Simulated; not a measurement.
# A breaking trace: apex to apex contact, between Ir (111) faces with pyramids, part 2 of 7

Aim: conductance and force as the electrodes are drawn apart.

DFT PBE, plane waves, PAW; relaxation of a junction, electrodes held but for their tips (the session's first sound run).

So far. Step 2 (Relaxation of the scattering region, displacement 0 Å): The largest force component on a free atom ends at 0.011 eV/Å, under the limit of 0.05. The apex atoms end 2.60 Å apart.

### Step 3. Transmission, displacement 0 Å

This step: DFT PBE, plane waves, PAW; transmission of a junction between electrodes.

The cell is now read as a scatterer between two semi-infinite leads, named by two sites one period apart. The scattering states in its self-consistent potential are matched to the leads' states at each energy. A mesh across the current samples the surface zone of the faces.

input.yaml reads:

```yaml
crystal:
  lattice:
    - [8.2095097296, 0.0, 0.0]
    - [4.1047548648, 7.1096439784, 0.0]
    - [0.0, 0.0, 22.2591544189]
  atoms:
    - { symbol: Ir, position: [0.722222222, 0.722222222, 0.0] }
    - { symbol: Ir, position: [0.722222222, 0.055555556, 0.0] }
    - { symbol: Ir, position: [0.722222222, 0.388888889, 0.0] }
    - { symbol: Ir, position: [0.055555556, 0.722222222, 0.0] }
    - { symbol: Ir, position: [0.0555555557, 0.0555555557, 0.0] }
    - { symbol: Ir, position: [0.0555555557, 0.3888888887, 0.0] }
    - { symbol: Ir, position: [0.388888889, 0.722222222, 0.0] }
    - { symbol: Ir, position: [0.3888888887, 0.0555555557, 0.0] }
    - { symbol: Ir, position: [0.388888889, 0.388888889, 0.0] }
    - { symbol: Ir, position: [0.8333333333, 0.8333333333, 0.100378725] }
    - { symbol: Ir, position: [0.833333333, 0.166666667, 0.100378725] }
    - { symbol: Ir, position: [0.833333333, 0.5, 0.100378725] }
    - { symbol: Ir, position: [0.166666667, 0.833333333, 0.100378725] }
    - { symbol: Ir, position: [0.1666666667, 0.1666666667, 0.100378725] }
    - { symbol: Ir, position: [0.166666667, 0.5, 0.100378725] }
    - { symbol: Ir, position: [0.5, 0.833333333, 0.100378725] }
    - { symbol: Ir, position: [0.5, 0.166666667, 0.100378725] }
    - { symbol: Ir, position: [0.5, 0.5, 0.100378725] }
    - { symbol: Ir, position: [0.9444444443, 0.9444444443, 0.20075745] }
    - { symbol: Ir, position: [0.944444444, 0.277777778, 0.20075745] }
    - { symbol: Ir, position: [0.9444444443, 0.6111111113, 0.20075745] }
    - { symbol: Ir, position: [0.277777778, 0.944444444, 0.20075745] }
    - { symbol: Ir, position: [0.277777778, 0.277777778, 0.20075745] }
    - { symbol: Ir, position: [0.277777778, 0.611111111, 0.20075745] }
    - { symbol: Ir, position: [0.6111111113, 0.9444444443, 0.20075745] }
    - { symbol: Ir, position: [0.611111111, 0.277777778, 0.20075745] }
    - { symbol: Ir, position: [0.611111111, 0.611111111, 0.20075745] }
    - { symbol: Ir, position: [0.3965733957, 0.3965733957, 0.2961328063] }
    - { symbol: Ir, position: [0.7068532085, 0.3965733957, 0.2961328063] }
    - { symbol: Ir, position: [0.3965733957, 0.7068532085, 0.2961328063] }
    - { symbol: Ir, position: [0.5, 0.5, 0.3913630876] }
    - { symbol: Ir, position: [0.5, 0.5, 0.5082581874] }
    - { symbol: Ir, position: [0.6034266043, 0.6034266043, 0.6034884687] }
    - { symbol: Ir, position: [0.2931467915, 0.6034266043, 0.6034884687] }
    - { symbol: Ir, position: [0.6034266043, 0.2931467915, 0.6034884687] }
    - { symbol: Ir, position: [0.388888889, 0.388888889, 0.698863825] }
    - { symbol: Ir, position: [0.388888889, 0.722222222, 0.698863825] }
    - { symbol: Ir, position: [0.3888888887, 0.0555555557, 0.698863825] }
    - { symbol: Ir, position: [0.722222222, 0.388888889, 0.698863825] }
    - { symbol: Ir, position: [0.722222222, 0.722222222, 0.698863825] }
    - { symbol: Ir, position: [0.722222222, 0.055555556, 0.698863825] }
    - { symbol: Ir, position: [0.0555555557, 0.3888888887, 0.698863825] }
    - { symbol: Ir, position: [0.055555556, 0.722222222, 0.698863825] }
    - { symbol: Ir, position: [0.0555555557, 0.0555555557, 0.698863825] }
    - { symbol: Ir, position: [0.5, 0.5, 0.79924255] }
    - { symbol: Ir, position: [0.5, 0.833333333, 0.79924255] }
    - { symbol: Ir, position: [0.5, 0.166666667, 0.79924255] }
    - { symbol: Ir, position: [0.833333333, 0.5, 0.79924255] }
    - { symbol: Ir, position: [0.8333333333, 0.8333333333, 0.79924255] }
    - { symbol: Ir, position: [0.833333333, 0.166666667, 0.79924255] }
    - { symbol: Ir, position: [0.166666667, 0.5, 0.79924255] }
    - { symbol: Ir, position: [0.166666667, 0.833333333, 0.79924255] }
    - { symbol: Ir, position: [0.1666666667, 0.1666666667, 0.79924255] }
    - { symbol: Ir, position: [0.611111111, 0.611111111, 0.899621275] }
    - { symbol: Ir, position: [0.6111111113, 0.9444444443, 0.899621275] }
    - { symbol: Ir, position: [0.611111111, 0.277777778, 0.899621275] }
    - { symbol: Ir, position: [0.9444444443, 0.6111111113, 0.899621275] }
    - { symbol: Ir, position: [0.9444444443, 0.9444444443, 0.899621275] }
    - { symbol: Ir, position: [0.944444444, 0.277777778, 0.899621275] }
    - { symbol: Ir, position: [0.277777778, 0.611111111, 0.899621275] }
    - { symbol: Ir, position: [0.277777778, 0.944444444, 0.899621275] }
    - { symbol: Ir, position: [0.277777778, 0.277777778, 0.899621275] }
kpoints:
  mp_grid: { grid: [4, 4, 1] }
scf:
  occupations: { method: fermi_dirac, width: 0.1 }
hamiltonian:
  xc: pbe
output:
  transmission:
    leads: [[53, 0]]
    e_range: [-0.42, 0.42]
    de: 0.035
    kmesh: [4, 4]
  write_potential: true
  write_density: true
  volumetric_format: npy
```

Run with:

```bash
$ dft run input.yaml --threads 16 --pin off --max-ram 61440MiB --backend cuda --events-out ev --progress --plain --runs-dir out --max-vram 78GiB
```

Numbers of over 12 decimals in the logs are rounded to 6 here.

The program printed:

```text
[...]
Crystal: 62 atoms, lattice volume = 1299.193 Å³
Basis set: ecut = 420 eV, 25401 PW (Γ)
Bands: 633, of which v1, the nominal top of the filled ones, is band 527 counted from 1 (526 counted from 0)
Symmetry: 12 space group operations
[...]
k-points: 4 of 16
[...]
SCF iter   1: F=—  HF=-739965.004236 eV  |F-HF|=—  |Δ(HF+E_count)|=         —  Δρ=1.79e-2  dr2=9.11e1  ethr=1.77e-3  ⟨swp⟩=7.5  Hψ=9610  notcnv=0  defer=90
[...]
SCF iter   6: F=—  HF=-739963.917594 eV  |F-HF|=—  |Δ(HF+E_count)|=   2.88e-2  Δρ=1.43e-4  dr2=8.78e-4  ethr=3.53e-7  ⟨swp⟩=2.5  Hψ=4162  notcnv=0  defer=125
[...]
SCF iter   9: F=—  HF=-739963.926396 eV  |F-HF|=—  |Δ(HF+E_count)|=   8.83e-3  Δρ=7.96e-6  dr2=1.94e-6  ethr=1.74e-9  ⟨swp⟩=2.8  Hψ=3949  notcnv=0  defer=123
[...]
SCF iter  11: F=-739963.926397 eV  HF=-739963.926397 eV  |F-HF|=5.24e-9  |Δ(HF+E_count)|=   5.49e-8  Δρ=1.35e-6  dr2=2.89e-8  ethr=9.49e-12  ⟨swp⟩=12.0  Hψ=7499  notcnv=0
SCF 1 converged in 11 iterations: F = -739963.926397 eV  dr2 = 2.89e-8
[...]
transmission: 28 of 160 steps passed
transmission: 40 of 160 steps passed
[...]
transmission: 160 of 160 steps passed
[...]
SCF converged after 11 iterations
[...]
--- Transmission ---
  basis      : 511 plane waves across, 40 finite elements along
  points     : 4, standing for a mesh of 4 x 4
  on the GPU : 4 of these points
  filling    : by the input's occupations and mesh, since the crystals that have channels conduct as metals do. If one of these is a semiconductor, that mesh has misplaced its level
  energies   : 25 from -0.420000 to 0.420000 eV about the Fermi level, 0.035000 eV apart; the leads are filled to 0.000000 eV, and channels, transmission and decay are at 0.000000 eV
  crystal 0  : Ir9, at the sites [53, 0], period 2.2343 Å, over 13.41 Å; its Hamiltonian steps by up to 30.5 meV: too much for a lead, lay more layers or, if its atoms are ordered, name the step of that order
    offset         : up to 0.0000 Å between an atom of the period and one for which it stands
    filled         : 31.9 meV under the level at which it is neutral
    channels       : 1.325000e1 a spin
    conductance    : 1.7352e15 S/m² at 300 K; may be off by some 0.0 % by where its bands' edges are placed, 12.0 % from the k-mesh, 1.5 % from the distance to neutral
  junction   : crystal 0 to crystal 0, -0.42 to 19.61 Å
    transmission   : 1.080087e0 a spin
    conductance    : 1.5152e14 S/m² at 300 K (1.5522e14 on every other point, 1.4732e14 on every other energy)
    error estimate : 2.8 % from the energy spacing and 25.5 % from band edges of the leads and from resonances (wavevectors taken as independent; lower de), 17.8 % from the k-mesh, 35.0 % from the steps of its leads' Hamiltonians or their offsets (lay more layers), 12.1 % from the distance to neutral
    resistance     : 6.0237e-3 Ω µm² beyond half of each lead's own
```

It took 76 s on 1 × NVIDIA GB200 with 16 threads of Arm Neoverse V2, shared host; peak memory 5.9 GiB.

In the SCF lines HF is the Harris–Foulkes energy and dr2 the Hartree energy of the density residual, in eV; the loop may stop once dr2 is under the threshold and the program's other checks hold. Hψ counts applications of the Hamiltonian.

Numbers from this step:

```
energy at zero smearing                                      : -739962.8045 eV
transmission at the energy nearest the Fermi level, one spin : 1.080
step of the lead's Hamiltonian                               : 30.5 meV
conductance of the junction                                  : 1.141 G₀
conductance of the bulk lead, a 3×3 cell, mean over the mesh : 13.07 G₀
channels of the bulk lead, one spin, mean over the mesh      : 13.25
```

Transmission, one spin against energy, zero at the Fermi level:

```
energy (eV)  transmission, one spin
     -0.420                    1.77
     -0.385                    1.74
     -0.350                    1.59
     -0.315                    1.38
     -0.245                   0.968
     -0.210                   0.952
     -0.175                   0.896
     -0.140                   0.899
     -0.105                   0.918
     -0.070                   0.950
     -0.035                    1.00
      0.000                    1.08
      0.035                    1.25
      0.070                    1.49
      0.105                    1.72
      0.140                    1.86
      0.175                    1.81
      0.210                    1.93
      0.245                    1.83
      0.280                    1.93
      0.315                    1.72
      0.350                    1.48
      0.385                    1.47
      0.420                    1.40
```

The open channels of the lead, one spin by energy, zero at the Fermi level:

```
energy (eV)  open channels of the lead, one spin
     -0.420                                 15.5
     -0.385                                   14
     -0.350                                 14.8
     -0.315                                 14.6
     -0.280                                   13
     -0.245                                 12.9
     -0.210                                 12.9
     -0.175                                 12.9
     -0.140                                 12.9
     -0.105                                 12.9
     -0.070                                 12.9
     -0.035                                 12.5
      0.000                                 13.2
      0.035                                 13.2
      0.070                                 13.6
      0.105                                 13.6
      0.140                                 13.2
      0.175                                 14.4
      0.210                                 15.4
      0.245                                 15.1
      0.280                                 14.8
      0.315                                 14.4
      0.350                                 15.1
      0.385                                 15.9
      0.420                                 16.6
```

Planar mean of the electrostatic potential energy, less the Fermi level against z:

z (Å), planar mean of the electrostatic potential energy, less the Fermi level (eV) and a bar from the least value:
```
      0.0      -24.4 
      0.5      -15.1 ##########
      1.0       -2.4 #######################
      1.5       -7.7 #################
      2.0      -21.9 ###
      2.5      -21.4 ###
      3.0       -6.8 ##################
      3.5       -2.6 ######################
      4.0      -15.9 #########
      4.5      -23.9 #
      5.0      -13.6 ###########
      5.5       -0.5 ########################
      6.0       -1.1 ########################
      6.5       -4.6 ####################
      7.0       -2.6 ######################
      7.5        2.4 ###########################
      8.0        3.4 ############################
      8.5        2.4 ###########################
      9.0        2.6 ############################
      9.5        4.2 #############################
     10.0        4.9 ##############################
     10.5        4.2 #############################
     11.0        2.6 ############################
     11.5        2.4 ###########################
     12.0        3.4 ############################
     12.5        2.6 ############################
     13.0       -2.3 #######################
     13.5       -4.7 ####################
     14.0       -1.4 ########################
     14.5       -0.4 #########################
     15.0      -12.7 ############
     15.5      -23.7 #
     16.0      -16.3 ########
     16.5       -2.8 ######################
     17.0       -6.4 ##################
     17.5      -20.9 ####
     18.0      -22.4 ##
     18.5       -8.4 ################
     19.0       -2.0 #######################
     19.5      -14.3 ##########
     20.0      -24.2 
     20.5      -15.6 #########
     21.0       -2.7 ######################
     21.5       -7.4 #################
     22.0      -21.5 ###
```

By hand: the program gives 1.5152 × 10^14 S/m² over the cell's cross-section of 58.37 Å² = 5.837 × 10^-19 m², so one cell conducts 8.844 × 10^-5 S. Divided by G0 = 2e²/h = 7.748 × 10^-5 S this is 1.14 G0, a resistance of 11.3 kΩ.

The conductance is 1.14 G₀. The lead's Hamiltonian steps by 30.5 meV, which the program calls too much for a lead. The largest term of the program's error estimate is 35 %, from the steps of its leads' Hamiltonians or their offsets.

### Step 4. Relaxing the junction, displacement 0.3 Å

This step: DFT PBE, plane waves, PAW; relaxation of a junction, electrodes held but for their tips.

The electrodes are moved to a displacement of 0.3 Å, starting from the last relaxed geometry, with the added length put in thirds behind each tip atom and into one gap between the tips; the free atoms then relax.

The cell differs from the one that the last finished run ended in (c 22.259 → 22.559 Å).

input.yaml reads:

```yaml
crystal:
  lattice:
    - [8.2095097296, 0.0, 0.0]
    - [4.1047548648, 7.1096439784, 0.0]
    - [0.0, 0.0, 22.5591544189]
  atoms:
    - { symbol: Ir, position: [0.722222222, 0.722222222, 0.0] }
    - { symbol: Ir, position: [0.722222222, 0.055555556, 0.0] }
    - { symbol: Ir, position: [0.722222222, 0.388888889, 0.0] }
    - { symbol: Ir, position: [0.055555556, 0.722222222, 0.0] }
    - { symbol: Ir, position: [0.055555556, 0.055555556, 0.0] }
    - { symbol: Ir, position: [0.055555556, 0.388888889, 0.0] }
    - { symbol: Ir, position: [0.388888889, 0.722222222, 0.0] }
    - { symbol: Ir, position: [0.388888889, 0.055555556, 0.0] }
    - { symbol: Ir, position: [0.388888889, 0.388888889, 0.0] }
    - { symbol: Ir, position: [0.833333333, 0.833333333, 0.099043851] }
    - { symbol: Ir, position: [0.833333333, 0.166666667, 0.099043851] }
    - { symbol: Ir, position: [0.833333333, 0.5, 0.099043851] }
    - { symbol: Ir, position: [0.166666667, 0.833333333, 0.099043851] }
    - { symbol: Ir, position: [0.166666667, 0.166666667, 0.099043851] }
    - { symbol: Ir, position: [0.166666667, 0.5, 0.099043851] }
    - { symbol: Ir, position: [0.5, 0.833333333, 0.099043851] }
    - { symbol: Ir, position: [0.5, 0.166666667, 0.099043851] }
    - { symbol: Ir, position: [0.5, 0.5, 0.099043851] }
    - { symbol: Ir, position: [0.944444444, 0.944444444, 0.198087703] }
    - { symbol: Ir, position: [0.944444444, 0.277777778, 0.198087703] }
    - { symbol: Ir, position: [0.944444444, 0.611111111, 0.198087703] }
    - { symbol: Ir, position: [0.277777778, 0.944444444, 0.198087703] }
    - { symbol: Ir, position: [0.277777778, 0.277777778, 0.198087703] }
    - { symbol: Ir, position: [0.277777778, 0.611111111, 0.198087703] }
    - { symbol: Ir, position: [0.611111111, 0.944444444, 0.198087703] }
    - { symbol: Ir, position: [0.611111111, 0.277777778, 0.198087703] }
    - { symbol: Ir, position: [0.611111111, 0.611111111, 0.198087703] }
    - { symbol: Ir, position: [0.396573396, 0.396573396, 0.292194722] }
    - { symbol: Ir, position: [0.706853209, 0.396573396, 0.292194722] }
    - { symbol: Ir, position: [0.396573396, 0.706853209, 0.292194722] }
    - { symbol: Ir, position: [0.5, 0.5, 0.390591386] }
    - { symbol: Ir, position: [0.5, 0.5, 0.510364762] }
    - { symbol: Ir, position: [0.603426604, 0.603426604, 0.608761426] }
    - { symbol: Ir, position: [0.293146791, 0.603426604, 0.608761426] }
    - { symbol: Ir, position: [0.603426604, 0.293146791, 0.608761426] }
    - { symbol: Ir, position: [0.388888889, 0.388888889, 0.702868446] }
    - { symbol: Ir, position: [0.388888889, 0.722222222, 0.702868446] }
    - { symbol: Ir, position: [0.388888889, 0.055555556, 0.702868446] }
    - { symbol: Ir, position: [0.722222222, 0.388888889, 0.702868446] }
    - { symbol: Ir, position: [0.722222222, 0.722222222, 0.702868446] }
    - { symbol: Ir, position: [0.722222222, 0.055555556, 0.702868446] }
    - { symbol: Ir, position: [0.055555556, 0.388888889, 0.702868446] }
    - { symbol: Ir, position: [0.055555556, 0.722222222, 0.702868446] }
    - { symbol: Ir, position: [0.055555556, 0.055555556, 0.702868446] }
    - { symbol: Ir, position: [0.5, 0.5, 0.801912297] }
    - { symbol: Ir, position: [0.5, 0.833333333, 0.801912297] }
    - { symbol: Ir, position: [0.5, 0.166666667, 0.801912297] }
    - { symbol: Ir, position: [0.833333333, 0.5, 0.801912297] }
    - { symbol: Ir, position: [0.833333333, 0.833333333, 0.801912297] }
    - { symbol: Ir, position: [0.833333333, 0.166666667, 0.801912297] }
    - { symbol: Ir, position: [0.166666667, 0.5, 0.801912297] }
    - { symbol: Ir, position: [0.166666667, 0.833333333, 0.801912297] }
    - { symbol: Ir, position: [0.166666667, 0.166666667, 0.801912297] }
    - { symbol: Ir, position: [0.611111111, 0.611111111, 0.900956149] }
    - { symbol: Ir, position: [0.611111111, 0.944444444, 0.900956149] }
    - { symbol: Ir, position: [0.611111111, 0.277777778, 0.900956149] }
    - { symbol: Ir, position: [0.944444444, 0.611111111, 0.900956149] }
    - { symbol: Ir, position: [0.944444444, 0.944444444, 0.900956149] }
    - { symbol: Ir, position: [0.944444444, 0.277777778, 0.900956149] }
    - { symbol: Ir, position: [0.277777778, 0.611111111, 0.900956149] }
    - { symbol: Ir, position: [0.277777778, 0.944444444, 0.900956149] }
    - { symbol: Ir, position: [0.277777778, 0.277777778, 0.900956149] }
kpoints:
  mp_grid: { grid: [2, 2, 1] }
scf:
  occupations: { method: fermi_dirac, width: 0.1 }
hamiltonian:
  xc: pbe
relax:
  constraints:
    - { sites: [0, 1, 2, 3, 4, 5, 6, 7, 8, 9, 10, 11, 12, 13, 14, 15, 16, 17, 18, 19, 20, 21, 22, 23, 24, 25, 26, 35, 36, 37, 38, 39, 40, 41, 42, 43, 44, 45, 46, 47, 48, 49, 50, 51, 52, 53, 54, 55, 56, 57, 58, 59, 60, 61] }
  f_tol: 0.05
  max_steps: 45
```

The program printed:

```text
[...]
Crystal: 62 atoms, lattice volume = 1316.703 Å³
Basis set: ecut = 420 eV, 25845 PW (Γ), exchange–correlation on 120×120×320 points (8 copies of the dense FFT grid, shifted against one another)
Bands: 633, of which v1, the nominal top of the filled ones, is band 527 counted from 1 (526 counted from 0)
Symmetry: 12 space group operations
[...]
k-points: 2 of 4
[...]
- { symbol: Ir, position: [0.055556, 0.388889, -2.0967741040297992e-10] }
    - { symbol: Ir, position: [0.388888889, 0.722222222, -2.0967741040297992e-10] }
    - { symbol: Ir, position: [0.388889, 0.055556, -2.0967741040297992e-10] }
    - { symbol: Ir, position: [0.388889, 0.388888889, -2.0967741040297992e-10] }
[...]
- { symbol: Ir, position: [0.944444, 0.277777778, 0.900956] }
    - { symbol: Ir, position: [0.277777778, 0.611111, 0.900956] }
    - { symbol: Ir, position: [0.277777778, 0.944444444, 0.900956] }
    - { symbol: Ir, position: [0.277778, 0.277777778, 0.900956] }
[key lines of the parts left out:]
SCF converged after 7 iterations
```

It took 4.8 s on 1 × NVIDIA GB200 with 16 threads; peak memory 1.6 GiB; 10 s of CPU time.

Step by step:

```
step  energy less that of the first step (eV)  largest force component (eV/Å)
   1                                   0.0000                          1.0699
   2                                  -0.1248                          0.1867
   3                                  -0.1332                          0.1111
   4                                  -0.1355                          0.0208
```

The run keeps the 12 symmetry operations that it works with, so distortions that break them were not tested.

The atoms that moved most (Å):

```
atom     dx     dy      dz  length
Ir32  0.000  0.000   0.107   0.107
Ir31  0.000  0.000  -0.107   0.107
```

By hand: the energy changes by +0.4907 eV over 0.30 Å, a mean force of 1.636 eV/Å × 1.602 = 2.62 nN, on the relaxations' thin mesh.

The largest force component on a free atom ends at 0.021 eV/Å, under the limit of 0.05. The apex atoms end 2.92 Å apart.

(Continued in part 3 of 7.)

[Logs are printed without paths, hosts, clocks, repeated set-up lines and the standing remarks that a program may print on its own settings, such as how far it seeks lower states.]

[Hosts, paths, dates, database ids (printed as entryN), source tags and the programs' standing remarks are cut or masked in the printed files.]
